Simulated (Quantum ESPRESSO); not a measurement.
# SrTiO3(001), SrO on both faces: a series in the number of cells, part 4 of 16

Aim: how the results for SrTiO3(001), SrO on both faces change with the number of cells.

Quantum ESPRESSO 7.5; plane-wave DFT, PBE, GBRV ultrasoft pseudopotentials.

So far. Step 2 (Relaxing cell and ions of the reference):  The last row is no step: it is a fresh SCF in the final cell with a new plane-wave basis, +0 meV from the row before. Step 4 (Relaxing the ions, 1 cells): The relaxation lowers the energy by 32 meV an atom.

### Step 5. Ground state, 1 cells

A run with the dipole correction and no field is the reference.

Contents of m0.f0.in:

```
&control
  prefix = 'm0.f0'
  outdir = './out'
  pseudo_dir = './pseudo'
  calculation = 'scf'
  tprnfor = .true.
  tefield = .true.
  dipfield = .true.
/
&system
  ibrav = 0
  nat = 7
  ntyp = 3
  ecutwfc = 40
  ecutrho = 200
  occupations = 'fixed'
  edir = 3
  emaxpos = 0.97
  eopreg = 0.04
  eamp = 0.0
  nbnd = 32
/
&electrons
  conv_thr = 1e-09
  mixing_beta = 0.4
  electron_maxstep = 120
  mixing_mode = 'plain'
/
ATOMIC_SPECIES
  Sr  87.6200  sr_pbe_v1.uspp.F.UPF
  O   15.9990  o_pbe_v1.2.uspp.F.UPF
  Ti  47.8670  ti_pbe_v1.4.uspp.F.UPF
CELL_PARAMETERS angstrom
  3.93683456500000 0.00000000000000 0.00000000000000
  0.00000000000000 3.93683456500000 0.00000000000000
  0.00000000000000 0.00000000000000 19.92398000662437
ATOMIC_POSITIONS crystal
  Sr  0.000000000000 0.000000000000 0.409033217600
  O   0.500000000000 0.500000000000 0.400808400400
  Ti  0.500000000000 0.500000000000 0.500000000000
  O   0.500000000000 0.000000000000 0.500000000000
  O   0.000000000000 0.500000000000 0.500000000000
  Sr  0.000000000000 0.000000000000 0.590966782400
  O   0.500000000000 0.500000000000 0.599191599600
K_POINTS automatic
  4 4 1 0 0 0
```

Started as:

```console
OMP_NUM_THREADS=1 mpirun -n 8 pw.x -nk 1 -in m0.f0.in > m0.f0.out
```

Log:

```text
[banner, memory and clock lines left out]
Program PWSCF v.7.5 starts
[citation notice left out]

[...]
bravais-lattice index     =            0
     lattice parameter (alat)  =       7.4395  a.u.
     unit-cell volume          =    2083.8528 (a.u.)^3
     number of atoms/cell      =            7
     number of atomic types    =            3
     number of electrons       =        56.00
     number of Kohn-Sham states=           32
     kinetic-energy cutoff     =      40.0000  Ry
     charge density cutoff     =     200.0000  Ry
     scf convergence threshold =      1.0E-09
     mixing beta               =       0.4000
     number of iterations used =            8  plain     mixing
     Exchange-correlation=  SLA  PW   PBX  PBC
                           (   1   4   3   4   0   0   0)

[...]
PseudoPot. # 1 for Sr read from file:
     ./pseudo/sr_pbe_v1.uspp.F.UPF
     Pseudo is Ultrasoft + core correction, Zval = 10.0
     Generated by new atomic code, or converted to UPF format
     Using radial grid of  883 points,  6 beta functions with:
                l(1) =   0
                l(2) =   0
                l(3) =   1
                l(4) =   1
                l(5) =   2
                l(6) =   2
     Q(r) pseudized with  6 coefficients,  rinner =    1.400   1.400   1.400
                                                       1.400   1.400

     PseudoPot. # 2 for O  read from file:
     ./pseudo/o_pbe_v1.2.uspp.F.UPF
     Pseudo is Ultrasoft + core correction, Zval =  6.0
     Generated by new atomic code, or converted to UPF format
     Using radial grid of  737 points,  5 beta functions with:
                l(1) =   0
                l(2) =   0
                l(3) =   1
                l(4) =   1
                l(5) =   2
     Q(r) pseudized with  8 coefficients,  rinner =    0.900   0.900   0.900
                                                       0.900   0.900

     PseudoPot. # 3 for Ti read from file:
     ./pseudo/ti_pbe_v1.4.uspp.F.UPF
     Pseudo is Ultrasoft + core correction, Zval = 12.0
     Generated by new atomic code, or converted to UPF format
     Using radial grid of  851 points,  6 beta functions with:
                l(1) =   0
                l(2) =   0
                l(3) =   1
                l(4) =   1
                l(5) =   2
                l(6) =   2
     Q(r) pseudized with  6 coefficients,  rinner =    1.000   1.000   1.000
                                                       1.000   1.000

     atomic species   valence    mass     pseudopotential
     Sr               10.00    87.62000     Sr( 1.00)
     O                 6.00    15.99900     O ( 1.00)
     Ti               12.00    47.86700     Ti( 1.00)

     No symmetry found

[...]
number of k points=    10
[...]
Dense  grid:    99549 G-vectors     FFT dimensions: (  36,  36, 180)

     Smooth grid:    71103 G-vectors     FFT dimensions: (  30,  30, 160)

     Check: negative core charge=   -0.000002

     Initial potential from superposition of free atoms

     starting charge      54.9326, renormalised to      56.0000

     negative rho (up, down):  1.318E-01 0.000E+00

     Adding external electric field

     Computed dipole along edir(3) :
        Dipole               -0.0000 Ry au,         -0.0000 Debye
        Dipole field         -0.0000 Ry au,

        Potential amp.        0.0000 Ry
        Total length         36.1448 bohr

     Starting wfcs are   52 randomized atomic wfcs

     per-process dynamical memory:    25.3 Mb

     Self-consistent Calculation

     iteration #  1     ecut=    40.00 Ry     beta= 0.40
     Davidson diagonalization with overlap
     ethr =  1.00E-02,  avg # of iterations =  2.0

     negative rho (up, down):  1.307E-01 0.000E+00

     Adding external electric field

     Computed dipole along edir(3) :
        Dipole                0.0001 Ry au,          0.0002 Debye
        Dipole field          0.0000 Ry au,

        Potential amp.       -0.0000 Ry
        Total length         36.1448 bohr

     total energy              =    -389.16821092 Ry
     estimated scf accuracy    <       2.11985562 Ry

     iteration #  2     ecut=    40.00 Ry     beta= 0.40
[...]
negative rho (up, down):  1.316E-01 0.000E+00

[...]
Dipole               -0.0003 Ry au,         -0.0008 Debye
[...]
total energy              =    -389.59537463 Ry
     estimated scf accuracy    <       0.22471868 Ry

     iteration #  3     ecut=    40.00 Ry     beta= 0.40
[...]
negative rho (up, down):  1.325E-01 0.000E+00

[...]
Dipole                0.0006 Ry au,          0.0014 Debye
[...]
total energy              =    -389.62956183 Ry
     estimated scf accuracy    <       0.06202406 Ry

     iteration #  4     ecut=    40.00 Ry     beta= 0.40
[...]
negative rho (up, down):  1.342E-01 0.000E+00

[...]
Dipole               -0.0006 Ry au,         -0.0016 Debye
[...]
total energy              =    -389.63162666 Ry
     estimated scf accuracy    <       0.01381193 Ry

     iteration #  5     ecut=    40.00 Ry     beta= 0.40
[...]
negative rho (up, down):  1.344E-01 0.000E+00

[...]
Dipole                0.0003 Ry au,          0.0008 Debye
[...]
total energy              =    -389.63337275 Ry
     estimated scf accuracy    <       0.00402371 Ry

     iteration #  6     ecut=    40.00 Ry     beta= 0.40
[...]
negative rho (up, down):  1.347E-01 0.000E+00

[...]
Dipole               -0.0002 Ry au,         -0.0005 Debye
[...]
total energy              =    -389.63328519 Ry
     estimated scf accuracy    <       0.00085863 Ry

[...]
iteration # 11     ecut=    40.00 Ry     beta= 0.40
[...]
negative rho (up, down):  1.347E-01 0.000E+00

[...]
Dipole               -0.0000 Ry au,         -0.0001 Debye
[...]
total energy              =    -389.63365048 Ry
     estimated scf accuracy    <       0.00000017 Ry

     iteration # 12     ecut=    40.00 Ry     beta= 0.40
[...]
negative rho (up, down):  1.347E-01 0.000E+00

[...]
Dipole               -0.0000 Ry au,         -0.0000 Debye
[...]
total energy              =    -389.63365053 Ry
     estimated scf accuracy    <       0.00000001 Ry

     iteration # 13     ecut=    40.00 Ry     beta= 0.40
[...]
negative rho (up, down):  1.347E-01 0.000E+00

[...]
Dipole                0.0000 Ry au,          0.0000 Debye
[...]
total energy              =    -389.63365052 Ry
     estimated scf accuracy    <          7.4E-09 Ry

     iteration # 14     ecut=    40.00 Ry     beta= 0.40
[...]
negative rho (up, down):  1.347E-01 0.000E+00

[...]
Dipole               -0.0000 Ry au,         -0.0001 Debye
[...]
End of self-consistent calculation

          k = 0.0000 0.0000 0.0000 (  8979 PWs)   bands (ev):

   -56.0778 -33.2723 -33.2548 -32.4099 -32.4099 -32.2177 -17.6341 -16.4350
   -15.3642 -15.2886 -15.1545 -15.1545 -15.1074 -15.1074 -14.8467 -14.7646
    -2.8608  -2.8608  -2.3680  -1.8818  -1.7657  -1.0215  -1.0215  -0.9329
    -0.9329  -0.2266   0.0068   0.0068   2.0421   2.7932   3.1649   3.2868

          k = 0.0000 0.2500 0.0000 (  8917 PWs)   bands (ev):

   -56.0774 -33.2689 -33.2435 -32.4371 -32.4084 -32.2202 -17.4400 -16.5495
   -15.6693 -15.6325 -15.3433 -15.1369 -15.0868 -14.8915 -14.4869 -14.3231
    -3.4618  -3.0614  -2.8439  -2.0182  -1.9367  -1.6770  -1.6767  -1.2111
    -0.7757  -0.4781  -0.1900   0.1051   3.0107   3.3570   3.3969   3.4337

[...]
highest occupied, lowest unoccupied level (ev):     0.1051    2.0421

!    total energy              =    -389.63365053 Ry
     estimated scf accuracy    <          6.2E-10 Ry

     The total energy is the sum of the following terms:
     one-electron contribution =   -2565.63467060 Ry
     hartree contribution      =    1294.27824896 Ry
     xc contribution           =     -83.98243921 Ry
     ewald contribution        =     965.70521033 Ry
     electric field correction =       0.00000000 Ry

     convergence has been achieved in  14 iterations

     negative rho (up, down):  1.347E-01 0.000E+00

     Forces acting on atoms (cartesian axes, Ry/au):

     atom    1 type  1   force =    -0.00000014   -0.00000001    0.00000315
     atom    2 type  2   force =     0.00000010    0.00000005    0.00000129
     atom    3 type  3   force =     0.00000015    0.00000014   -0.00000416
     atom    4 type  2   force =     0.00000005   -0.00000005   -0.00000078
     atom    5 type  2   force =    -0.00000002    0.00000000   -0.00000123
     atom    6 type  1   force =    -0.00000022   -0.00000013    0.00000042
     atom    7 type  2   force =     0.00000008   -0.00000001    0.00000132

     Total force =     0.000006     Total SCF correction =     0.000049
     SCF correction compared to forces is large: reduce conv_thr to get better values

[...]
```

The job ended after 24 s (8 MPI ranks of Arm Neoverse N1, shared host; peak memory 0.89 GiB; 3.2 min of CPU time).

Numbers from this step:

* dipole along the normal: -2.08e-5 e·Å
* valence top, on the run's zero: 0.1051 eV
* conduction bottom, on the run's zero: 2.042 eV
* gap by band count: 1.937 eV

### Step 6. Potential by pp.x, 1 cells

plot_num = 11 writes the bare and Hartree potential, from which vacuum levels or, in a crystal, the mean potential are read.

Contents of m0.f0.pot.in:

```
&inputpp
  prefix = 'm0.f0'
  outdir = './out'
  filplot = 'm0.f0.pot.dat'
  plot_num = 11
/
```

Started as:

```console
OMP_NUM_THREADS=1 mpirun -n 8 pp.x -in m0.f0.pot.in > m0.f0.pot.out
```

Log:

```text
[banner, memory and clock lines left out]
Program POST-PROC v.7.5 starts

          URL

     ./out/m0.f0.save/

     IMPORTANT: XC functional enforced from input :
     Exchange-correlation= PBE
                           (   1   4   3   4   0   0   0)
     Any further DFT definition will be discarded
     Please, verify this is what you really want

     Check: negative core charge=   -0.000002

     negative rho (up, down):  1.347E-01 0.000E+00

     Adding external electric field

     Computed dipole along edir(3) :
        Dipole               -0.0000 Ry au,         -0.0001 Debye
        Dipole field         -0.0000 Ry au,

        Potential amp.        0.0000 Ry
        Total length         36.1448 bohr

     Calling punch_plot, plot_num =  11

     Adding external electric field

     Computed dipole along edir(3) :
        Dipole               -0.0000 Ry au,         -0.0001 Debye
        Dipole field         -0.0000 Ry au,

        Potential amp.        0.0000 Ry
        Total length         36.1448 bohr

     Writing data to file  m0.f0.pot.dat
     Message from routine chdens:
     namelist plot not found or invalid, exiting
```

Elapsed: 1.3 s, on 8 MPI ranks; peak memory 0.09 GiB.

This step gave:

* slope of the potential above: 1.26e-4 eV/Å
* upper vacuum line continued to the top atoms, over the valence top: 3.984 eV
* slope of the potential below: -9.37e-5 eV/Å
* lower vacuum line continued to the bottom atoms, over the valence top: 3.984 eV
* vacuum level at the upper face over the valence top of the mesh: 3.985 eV
* vacuum level at the lower face over the valence top of the mesh: 3.984 eV

Electrostatic potential energy of an electron, with the sawtooth; zero at the highest filled level of the SCF mesh. Potential energy, planar mean against z:

```tsv
z (Å)	potential energy, planar mean (eV)
0.0	3.98
0.5	3.98
1.0	3.98
1.5	3.98
2.0	3.98
2.5	3.98
3.0	3.98
3.5	3.98
4.0	3.98
4.5	3.98
5.0	3.97
5.5	3.95
6.0	3.88
6.5	3.64
7.0	2.64
7.5	-2.81
8.0	-15.5
8.5	-8.74
9.0	-0.617
9.5	-6.14
10.0	-16.2
10.5	-4.24
11.0	-1.02
11.5	-10.7
12.0	-14.4
12.5	-1.15
13.0	2.90
13.5	3.70
14.0	3.90
14.5	3.96
15.0	3.98
15.5	3.98
16.0	3.98
16.5	3.98
17.0	3.98
17.5	3.98
18.0	3.98
18.5	3.98
19.0	3.98
19.5	3.98
```

(Part 4 of 16 ends here.)

[Logs are printed without paths, hosts, clocks, repeated set-up lines and the standing remarks that a program may print on its own settings, such as how far it seeks lower states.]

[Hosts, paths, dates, database ids (printed as entryN), source tags and the programs' standing remarks are cut or masked in the printed files.]

[Maps of the electrostatic potential energy from the unnamed code leave out the sawtooth potential of an applied field or a dipole correction, so their vacuum need not be flat; planar profiles and work functions include it.]
